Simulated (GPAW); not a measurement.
**Screening of a field by 1T-PbBrI monolayer**

The cell holds 3 atoms: 1 I, 1 Pb and 1 Br. Its edges and angles: a = 4.571 Å, b = 4.571 Å, c = 17.520 Å, α = 90.0°, β = 90.0°, γ = 120.0°. Vacuum lies along c.

```yaml
method: GPAW, PAW setups; slab in vacuum (and 2 further levels or steps)
program: GPAW 26.7.0
settings_of_one_run: mode pw, cutoff 400 eV, PBE, k mesh (9, 9), fermi-dirac smearing, smearing width 0.05 eV, nbands 200, dipole on, probe 4.8 Å, vac 7 Å
cost: 9 runs, 32 min in all on 1 thread of Arm Neoverse V1, shared host (the runs of this entry)
notes: The levels nearest the Fermi level on the mesh lie 2.69 eV apart, so the slab is gapped there: the smearing puts the Fermi level inside the gap, and from either face the ionisation energy is the work function plus 1.7 eV. Both are Kohn-Sham levels on the mesh, and semilocal gaps are too small, so the affinity tends to come out too large and the ionisation energy too small. The relaxation of atoms and cell ran in a fully periodic cell without the dipole layer, so the atoms of this polar layer felt a small spurious field. The layer’s cell and atoms come from the relaxation; spin-orbit coupling and temperature are left out.
work_function_upper_and_lower_face_fermi_level_placed_in_the_gap_by_the_smearing: 5.162 and 4.937 eV
ionisation_energy_from_the_upper_face_highest_filled_level_on_the_mesh: 6.87 eV
electron_affinity_from_the_upper_face_lowest_empty_kohn_sham_level_on_the_mesh: 4.18 eV
dipole_along_the_normal: -0.0223 e Å
induced_dipole_per_field: 0.512 e Å per V/Å
out_of_plane_polarisability_per_area_alpha_eps_0_a: 5.12 Å
```

The field induces 0.512 e Å per V/Å, a polarisable thickness α/(ε0 A) of 5.12 Å beside 3.52 Å between the outermost nuclei. A perfect conductor would give the distance between its two image planes; a dielectric of thickness t gives t(1 - 1/ε). The two faces differ by 0.22 eV, the step that the slab's dipole makes (e p/(ε0 A) gives 0.22 eV), so the dipole layer is needed.

[Logs are printed without paths, hosts, clocks, repeated set-up lines and the standing remarks that a program may print on its own settings, such as how far it seeks lower states.]

[Hosts, paths, dates, database ids (printed as entryN), source tags and the programs' standing remarks are cut or masked in the printed files.]
